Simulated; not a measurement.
# Ru-Os-Ru stack of (111) layers: Migdal–Eliashberg transition temperature

What Tc do the phonons of Ru-Os-Ru stack of (111) layers give, and how does it depend on μ*? The cell shown first is a relaxed one, from steps not shown here.

Program: an electronic-structure code. Level of theory: DFT PBE, scalar-relativistic, plane waves, PAW; PAW set soft_1. Results are calculated unless marked as measured.

In doubt: the program doubts the meshes or the phonons of the coupling sums, which bears on λ, Tc and transport values.

### 1. The cell after earlier relaxation steps

The cell holds 3 atoms: 2 Ru and 1 Os. Cell: a = 2.685 Å, b = 2.685 Å, c = 32.649 Å, α = 90.0°, β = 90.0°, γ = 120.0°. Vacuum lies along c.

Coordinates:

```cif
data_structure
_symmetry_space_group_name_H-M 'P 1'
_symmetry_Int_Tables_number 1
_cell_length_a 2.6846
_cell_length_b 2.6846
_cell_length_c 32.6491
_cell_angle_alpha 90.000
_cell_angle_beta 90.000
_cell_angle_gamma 120.000
_cell_volume 203.77
loop_
_atom_site_label
_atom_site_type_symbol
_atom_site_fract_x
_atom_site_fract_y
_atom_site_fract_z
_atom_site_occupancy
Ru1 Ru 0.00000 0.00000 0.17088 1
Os2 Os 0.33333 0.66667 0.23622 1
Ru3 Ru 0.66667 0.33333 0.30155 1
```

### 2. Resistivity: q 3×3×1, k 9×9×1, scattering 18×18×1

The run that gives the couplings also evaluates McMillan's and Allen and Dynes's formulas and, where asked, the Eliashberg equations, over a range of μ*.

input.yaml

```yaml
crystal:
  lattice:
    - [2.6845697341, 0.0, 0.0]
    - [-1.342284867, 2.324905588, 0.0]
    - [0.0, 0.0, 32.6490652006]
  atoms:
    - { symbol: Ru, position: [0.0, 0.0, 0.17088003] }
    - { symbol: Os, position: [0.3333333333, 0.6666666667, 0.2362170234] }
    - { symbol: Ru, position: [0.6666666667, 0.3333333333, 0.3015540168] }
  periodic: [true, true, false]
kpoints:
  mp_grid: { grid: [9, 9, 1] }
hamiltonian:
  xc: pbe
  pseudopotentials: { kind: paw, paw: { folder: soft_1 } }
scf:
  occupations: { method: methfessel_paxton, width: 0.2 }
output:
  eigenvalues: true
phonons:
  method: dfpt
  qmesh: [3, 3, 1]
  temperatures: { t_max: 1000, t_step: 50 }
  qpath:
    path:
      - [0.0, 0.0, 0.0]
      - [0.5, 0.0, 0.0]
      - [0.33333333, 0.33333333, 0.0]
      - [0.0, 0.0, 0.0]
    npoints: 10
  electrical_resistivity:
    mesh: [18, 18, 1]
    temperatures: [20.0, 50.0, 77.0, 100.0, 150.0, 200.0, 300.0, 400.0, 600.0, 800.0]
  superconductivity: { mesh: [18, 18, 1] }
```

Started as:

```
$ dft run input.yaml --threads 4 --pin off --max-ram 12288MiB --backend cpu --events-out ev --progress --plain --runs-dir out
```

Numbers of over 12 decimals in the logs are rounded to 6 here.

The log of the run:

```text
Warning: crystal.symmetry: narrowed to the stabiliser of the run's FFT grids — unitary ops 12 → 6. A phonons.method: dfpt run fills in the rows of the dynamical matrix that it does not solve by its symmetry operations, which is exact only for operations that map its FFT grids onto themselves: filled in by any other, the frequencies could depend on the order in which like atoms are typed, or, by more than the grids' own error, on where the crystal sits among the grids' points. Excluded: 6 operations. The run can therefore solve more perturbations, solve them on more k-points, or both, and cost more. [rest of the remark cut]
Engine: dft, aarch64-unknown-linux-gnu
Pseudopotentials: kind: paw
Pseudopotential: Ru, paw, valence charge 16, recommended cutoff 420 eV (normal), soft_1/Ru.paw
Pseudopotential: Os, paw, valence charge 16, recommended cutoff 420 eV (normal), soft_1/Os.paw
Functional definition: PBE
  parameter kappa = 0.804
  parameter beta = 0.066725
  exchange = pbe_x(kappa = kappa, mu = beta*pi^2/3)
  correlation = pbe_c(beta = beta)
Crystal: 3 atoms, lattice volume = 203.775 Å³
Basis set: ecut = 420 eV, 4027 PW (Γ), exchange–correlation on 36×36×450 points (8 copies of the dense FFT grid, shifted against one another)
Bands: 29, of which v1, the nominal top of the filled ones, is band 24 counted from 1 (23 counted from 0)
Symmetry: 12 space group operations
k-points: 12 of 81 (irreducible under 6 space group operations, time reversal used)
Non-local potential: Ru, projectors of the file, l = 0: 3, l = 1: 2, l = 2: 2, l = 3: 1
Non-local potential: Os, projectors of the file, l = 0: 3, l = 1: 2, l = 2: 2, l = 3: 1
PAW form: soft (Blöchl's): semilocal exchange-correlation on the pseudo side does not see the compensation charge
PAW one-centre angular grid: Ru, 590 points (default); XC on 64 Gauss nodes
PAW one-centre angular grid: Os, 590 points (default); XC on 64 Gauss nodes
Initial density: superposition of atomic densities (neutral atoms: chi_scale 0, normalization atom)
Initial wavefunctions: pseudopotential atomic-orbital guess
Functional: x = pbe(κ = 0.804, μ = 0.219515), c = pbe(β = 0.066725)
SCF iter   1: F=—  HF=-23143.360783 eV  |F-HF|=—  |Δ(HF+E_count)|=         —  Δρ=5.76e-2  dr2=1.94e1  ethr=3.10e-3  ⟨swp⟩=16.1  Hψ=6392  notcnv=0  defer=2
automatic band count: the SCF goes on with 34 bands, as 29 were too few: they end inside the smearing window of the response
preconditioner: auto → LDOS  [metal: Δε(μ)=0.035 eV  Ē_g=8.338 eV  σ=0.200 eV  W_gap=0.15  n_scr=22 (ndim 8)  ℏωp=12.7 eV  f_vac=0.736  D(μ)=3.64/eV (n_scr^D=18)  β→1.0]
SCF iter   2: F=—  HF=-23142.566854 eV  |F-HF|=—  |Δ(HF+E_count)|=   7.94e-1  S|Δr|=    0.00e0  Δρ=4.45e-2  dr2=5.81e0  ethr=3.10e-3  ⟨swp⟩=4.8  Hψ=1313  notcnv=0  defer=34
SCF iter   3: F=—  HF=-23141.339936 eV  |F-HF|=—  |Δ(HF+E_count)|=    1.23e0  S|Δr|=    0.00e0  Δρ=1.08e-2  dr2=9.88e-1  ethr=3.10e-3  ⟨swp⟩=4.4  Hψ=1264  notcnv=0  defer=33
SCF iter   4: F=—  HF=-23141.271509 eV  |F-HF|=—  |Δ(HF+E_count)|=   6.84e-2  S|Δr|=    0.00e0  Δρ=3.75e-3  dr2=7.50e-2  ethr=2.06e-3  ⟨swp⟩=2.1  Hψ=530  notcnv=0  defer=33
SCF iter   5: F=—  HF=-23141.273672 eV  |F-HF|=—  |Δ(HF+E_count)|=   2.16e-3  S|Δr|=    0.00e0  Δρ=1.21e-3  dr2=3.00e-3  ethr=1.56e-4  ⟨swp⟩=3.8  Hψ=843  notcnv=0  defer=33
SCF iter   6: F=—  HF=-23141.273784 eV  |F-HF|=—  |Δ(HF+E_count)|=   1.12e-4  S|Δr|=    0.00e0  Δρ=8.79e-4  dr2=3.05e-3  ethr=6.26e-6  ⟨swp⟩=4.2  Hψ=980  notcnv=0  defer=33
SCF iter   7: F=—  HF=-23141.273204 eV  |F-HF|=—  |Δ(HF+E_count)|=   5.80e-4  S|Δr|=    0.00e0  Δρ=3.49e-4  dr2=4.16e-4  ethr=6.26e-6  ⟨swp⟩=2.9  Hψ=655  notcnv=0  defer=33
SCF iter   8: F=—  HF=-23141.273136 eV  |F-HF|=—  |Δ(HF+E_count)|=   6.82e-5  S|Δr|=    0.00e0  Δρ=5.92e-5  dr2=1.55e-5  ethr=8.66e-7  ⟨swp⟩=3.8  Hψ=815  notcnv=0  defer=33
SCF iter   9: F=—  HF=-23141.273141 eV  |F-HF|=—  |Δ(HF+E_count)|=   5.19e-6  S|Δr|=    0.00e0  Δρ=5.87e-5  dr2=1.47e-5  ethr=3.23e-8  ⟨swp⟩=4.0  Hψ=954  notcnv=0  defer=33
SCF iter  10: F=—  HF=-23141.273146 eV  |F-HF|=—  |Δ(HF+E_count)|=   4.56e-6  S|Δr|=    0.00e0  Δρ=2.03e-5  dr2=1.98e-6  ethr=3.05e-8  ⟨swp⟩=3.1  Hψ=621  notcnv=0  defer=33
[...]
SCF 1 converged in 14 iterations: F = -23141.273110 eV  dr2 = 6.63e-12
  greatest PAW one-centre occupation: 1.000 electrons in one spin orbital (limit 2), on the Os atom at site 1 (counted from 0), in its partial waves of l = 0
phonons: the bands overlap, so this run is a metal and interpolates without the dipole-dipole term. If the crystal is really an insulator or semiconductor, its LO-TO splitting is missing
NSCF: frozen V_eff on 12 k-points
NSCF: frozen V_eff on 25 k-points
DFPT response loops at q = (0, 0, 0) (fractional): preconditioner auto → none (partly filled bands, converged f_vac=0.742); β = 0.50; Broyden in place of MSR1
NSCF: frozen V_eff on 90 k-points
DFPT response loops at q = (0, 0.333333, 0) (fractional): mixed as the last ones told, above
NSCF: frozen V_eff on 90 k-points
DFPT response loops at q = (0.333333, 0.333333, 0) (fractional): mixed as the last ones told, above
Bands: 34, of which v1, the nominal top of the filled ones, is band 24 counted from 1 (23 counted from 0)
k-points: 12 of 81
[...]
SCF iter   5: F=—  HF=-23141.273672 eV  |F-HF|=—  |Δ(HF+E_count)|=   2.16e-3  S|Δr|=    0.00e0  Δρ=1.21e-3  dr2=3.00e-3  ethr=1.56e-4  ⟨swp⟩=3.8  Hψ=843  notcnv=0  defer=33
SCF iter   6: F=—  HF=-23141.273784 eV  |F-HF|=—  |Δ(HF+E_count)|=   1.12e-4  S|Δr|=    0.00e0  Δρ=8.79e-4  dr2=3.05e-3  ethr=6.26e-6  ⟨swp⟩=4.2  Hψ=980  notcnv=0  defer=33
SCF iter   7: F=—  HF=-23141.273204 eV  |F-HF|=—  |Δ(HF+E_count)|=   5.80e-4  S|Δr|=    0.00e0  Δρ=3.49e-4  dr2=4.16e-4  ethr=6.26e-6  ⟨swp⟩=2.9  Hψ=655  notcnv=0  defer=33
SCF iter   8: F=—  HF=-23141.273136 eV  |F-HF|=—  |Δ(HF+E_count)|=   6.82e-5  S|Δr|=    0.00e0  Δρ=5.92e-5  dr2=1.55e-5  ethr=8.66e-7  ⟨swp⟩=3.8  Hψ=815  notcnv=0  defer=33
SCF iter   9: F=—  HF=-23141.273141 eV  |F-HF|=—  |Δ(HF+E_count)|=   5.19e-6  S|Δr|=    0.00e0  Δρ=5.87e-5  dr2=1.47e-5  ethr=3.23e-8  ⟨swp⟩=4.0  Hψ=954  notcnv=0  defer=33
SCF iter  10: F=—  HF=-23141.273146 eV  |F-HF|=—  |Δ(HF+E_count)|=   4.56e-6  S|Δr|=    0.00e0  Δρ=2.03e-5  dr2=1.98e-6  ethr=3.05e-8  ⟨swp⟩=3.1  Hψ=621  notcnv=0  defer=33
SCF iter  11: F=—  HF=-23141.273110 eV  |F-HF|=—  |Δ(HF+E_count)|=   3.55e-5  S|Δr|=    0.00e0  Δρ=6.08e-6  dr2=1.72e-7  ethr=4.12e-9  ⟨swp⟩=2.9  Hψ=720  notcnv=0  defer=33
[...]
300.00      3.2541e1              no      3.2541e1      3.2541e1      0.0000e0        3.7024e1          3.2525e1
    400.00      4.4484e1              no      4.4484e1      4.4484e1      0.0000e0        5.0445e1          4.4402e1
    600.00      6.7193e1              no      6.7193e1      6.7193e1      0.0000e0        7.6051e1          6.6998e1
    800.00      8.9173e1              no      8.9173e1      8.9173e1      0.0000e0        1.0081e2          8.8897e1
  sheet resistance at 20 K: 0.04456 Ω
  mean free path at 20 K (of a tensor half of its trace): 19150 nm by what each carries, 12986 by the Fermi surface alone
  Hall coefficient in a weak field at 20 K (along the normal): 7.716e-10 m³/C (as a tensor it moves by 25.9 % between the two finest meshes); by each state's relaxation time: 1.051e-9 m³/C; by a constant relaxation time: 4.032e-10 m³/C
  sheet resistance at 50 K: 2.922 Ω
  mean free path at 50 K (of a tensor half of its trace): 308 nm by what each carries, 198 by the Fermi surface alone
  Hall coefficient in a weak field at 50 K (along the normal): 8.847e-10 m³/C (as a tensor it moves by 2.8 % between the two finest meshes); by each state's relaxation time: 8.818e-10 m³/C; by a constant relaxation time: 4.055e-10 m³/C
  sheet resistance at 77 K: 11.15 Ω
  mean free path at 77 K (of a tensor half of its trace): 78.6 nm by what each carries, 51.9 by the Fermi surface alone
  Hall coefficient in a weak field at 77 K (along the normal): 8.780e-10 m³/C (as a tensor it moves by 4.1 % between the two finest meshes); by each state's relaxation time: 7.827e-10 m³/C; by a constant relaxation time: 4.061e-10 m³/C
  sheet resistance at 100 K: 20.30 Ω
  mean free path at 100 K (of a tensor half of its trace): 42.1 nm by what each carries, 28.5 by the Fermi surface alone
  Hall coefficient in a weak field at 100 K (along the normal): 8.604e-10 m³/C (as a tensor it moves by 6.6 % between the two finest meshes); by each state's relaxation time: 7.318e-10 m³/C; by a constant relaxation time: 4.066e-10 m³/C
  sheet resistance at 150 K: 41.13 Ω
  mean free path at 150 K (of a tensor half of its trace): 20.2 nm by what each carries, 14.1 by the Fermi surface alone
  Hall coefficient in a weak field at 150 K (along the normal): 8.253e-10 m³/C (as a tensor it moves by 7.4 % between the two finest meshes); by each state's relaxation time: 6.825e-10 m³/C; by a constant relaxation time: 4.083e-10 m³/C
  sheet resistance at 200 K: 61.30 Ω
  mean free path at 200 K (of a tensor half of its trace): 13.4 nm by what each carries, 9.44 by the Fermi surface alone
  Hall coefficient in a weak field at 200 K (along the normal): 8.109e-10 m³/C (as a tensor it moves by 5.3 % between the two finest meshes); by each state's relaxation time: 6.688e-10 m³/C; by a constant relaxation time: 4.109e-10 m³/C
  sheet resistance at 300 K: 99.67 Ω
  mean free path at 300 K (of a tensor half of its trace): 8.22 nm by what each carries, 5.81 by the Fermi surface alone
  Hall coefficient in a weak field at 300 K (along the normal): 8.095e-10 m³/C (as a tensor it moves by 2.8 % between the two finest meshes); by each state's relaxation time: 6.684e-10 m³/C; by a constant relaxation time: 4.176e-10 m³/C
  sheet resistance at 400 K: 136.3 Ω
  mean free path at 400 K (of a tensor half of its trace): 6.01 nm by what each carries, 4.25 by the Fermi surface alone
  Hall coefficient in a weak field at 400 K (along the normal): 8.192e-10 m³/C (as a tensor it moves by 2.4 % between the two finest meshes); by each state's relaxation time: 6.761e-10 m³/C; by a constant relaxation time: 4.248e-10 m³/C
  sheet resistance at 600 K: 205.8 Ω
  mean free path at 600 K (of a tensor half of its trace): 3.96 nm by what each carries, 2.81 by the Fermi surface alone
  Hall coefficient in a weak field at 600 K (along the normal): 8.430e-10 m³/C (as a tensor it moves by 2.9 % between the two finest meshes); by each state's relaxation time: 6.935e-10 m³/C; by a constant relaxation time: 4.365e-10 m³/C
  sheet resistance at 800 K: 273.1 Ω
  mean free path at 800 K (of a tensor half of its trace): 2.96 nm by what each carries, 2.12 by the Fermi surface alone
  Hall coefficient in a weak field at 800 K (along the normal): 8.621e-10 m³/C (as a tensor it moves by 3.8 % between the two finest meshes); by each state's relaxation time: 7.071e-10 m³/C; by a constant relaxation time: 4.444e-10 m³/C
  the resistivity times a path that all electrons share, by the Fermi surface of the deck's mesh alone (half of the trace): 1.889e-15 Ω·m²
  not converged in the mesh (λ; λ_tr; the resistivity at 20 K by 78.90 %; the resistivity at 50 K by 94.97 %; the resistivity at 77 K by 75.48 %; the resistivity at 100 K by 62.76 %; the resistivity at 150 K by 40.47 %; the resistivity at 200 K by 26.29 %; the resistivity at 300 K by 12.80 %; the resistivity at 400 K by 7.41 %; the resistivity at 600 K by 3.33 %; the resistivity at 800 K by 2.50 %): between neighbour [...]
  vibrations of 9 cells: unjudged by the run; compare a larger repeat
  the changes of the potential over all sites missed a rigid shift's by 0.20 % (the site terms' by 0.01 %)
  at the force constants' own smearing the fine mesh and the k-points of their solves give squared frequencies that differ by 37.9 % of the larger at the most, at (0.3333, 0.3333, 0)
--- Superconductivity: potentials and phonons of a 3×3×1 supercell ---
           mesh         λ    ħω_log (meV)  μ* declared at (meV)
        18×18×1    0.5579          17.067               18.736
          9×9×1    0.8426          15.921               17.467
  λ by the species' shares of the modes' patterns: Ru 0.3318, Os 0.2261
  with the Fermi level up to 27.2 meV (the hardest mode) off, states and modes as they are: density of states 1.2130 to 1.3665 /eV of one spin and cell, λ 0.4987 to 0.5703
  transition temperature on the deck's mesh (K), isotropic and anisotropic, restricted to the Fermi surface (FSR) and over the full bandwidth (FBW), and the last with the density of states resolved in a narrower window:
        μ*   McMillan   Allen–Dynes      iso. FSR      iso. FBW    aniso. FSR    aniso. FBW  narrow window
      0.08      4.515         4.637         4.394         4.307         4.826         4.714          4.711
      0.10      3.592         3.680         3.403         3.339         3.823         3.738          3.735
      0.12      2.770         2.832         2.553         2.508         2.953         2.893          2.890
      0.13      2.399         2.451         2.182         2.144         2.569         2.519          2.516
      0.14      2.056         2.099         1.845         1.814         2.218         2.177          2.175
      0.16      1.457         1.485         1.273         1.255         1.612         1.588          1.586
      0.20      0.603         0.613         0.505         0.502         0.760         0.756          0.755
  isotope coefficients −∂ln Tc/∂ln M under μ* = 0.13, the force constants as they are, of the isotropic transitions restricted to the Fermi surface and over the full bandwidth: Ru 0.183 and 0.179, Os 0.180 and 0.177
  gaps at the Fermi level over the full bandwidth under μ* = 0.1, 0.935 K: 0.204 to 0.780 meV
  gaps at the Fermi level over the full bandwidth under μ* = 0.13, 0.630 K: 0.102 to 0.537 meV
  gaps at the Fermi level over the full bandwidth under μ* = 0.16, 0.397 K: 0.038 to 0.347 meV
  not converged in the mesh (λ, the transition temperature): between neighbouring meshes, the two finest first, λ moves by 51.03 % and the anisotropic transition temperature over the full bandwidth at μ* = 0.13 by 223.35 %; converged means that the two finest part by at most 2.00 % and 5.00 %
  vibrations of 9 cells: unjudged by the run; compare a larger repeat
  the changes of the potential over all sites missed a rigid shift's by 0.20 % (the site terms' by 0.01 %)
  at the force constants' own smearing the fine mesh and the k-points of their solves give squared frequencies that differ by 37.9 % of the larger at the most, at (0.3333, 0.3333, 0)
[key lines of the parts left out:]
SCF converged after 14 iterations
Free energy (F): -23141.273110 eV
Fermi energy:    -4.879437 eV
```

It took 4.5 min on 4 threads of Arm Neoverse V1, shared host; peak memory 2.7 GiB; 17 min of CPU time.

The column dr2 measures how far the density is from self-consistency, as an energy; F and HF (Harris–Foulkes) agree once it is small.

Numbers from this step:

| Property | Result |
| --- | --- |
| metallic on mesh | yes |
| gap on the k-mesh | 0 eV |
| zero point energy | 0.08814 eV/cell |
| share of imaginary modes in the plain interpolation between solved wavevectors | 0.0045 |
| highest frequency, solved or plainly interpolated | 227.6 cm⁻¹ |
| cell height | 32.65 Å |
| sheet resistance 300K | 99.67 Ω/square, mean in the plane |
| resistivity at 300 K | 32.54 μΩ cm, mean of the axes, of the whole cell with its vacuum |
| coupling constant λ | 0.5579 |
| density of states at the Fermi level | 1.341 states/eV a spin and cell |
| log mean phonon energy ħω_log | 17.07 meV |
| transport coupling constant λ_tr | 0.5579, 0.5579, 0 (xx, yy, zz) |
| Drude plasma energy | 4.245, 4.245, 0 eV (xx, yy, zz), of the whole cell with its vacuum |
| second-moment phonon energy ħω₂ | 18.74 meV |

Transition temperatures:

```csv
μ*,McMillan Tc (K),Allen–Dynes Tc (K),isotropic Fermi-surface Tc (K),isotropic full bandwidth Tc (K),anisotropic Fermi-surface Tc (K),anisotropic full bandwidth Tc (K),anisotropic narrow window Tc (K)
0.08,4.52,4.64,4.39,4.31,4.83,4.71,4.71
0.1,3.59,3.68,3.4,3.34,3.82,3.74,3.74
0.12,2.77,2.83,2.55,2.51,2.95,2.89,2.89
0.13,2.4,2.45,2.18,2.14,2.57,2.52,2.52
0.14,2.06,2.1,1.84,1.81,2.22,2.18,2.17
0.16,1.46,1.48,1.27,1.25,1.61,1.59,1.59
0.2,0.603,0.613,0.505,0.502,0.76,0.756,0.755
```

(Continued in part 2 of 2.)

[Logs are printed without paths, hosts, clocks, repeated set-up lines and the standing remarks that a program may print on its own settings, such as how far it seeks lower states.]

[Hosts, paths, dates, database ids (printed as entryN), source tags and the programs' standing remarks are cut or masked in the printed files.]
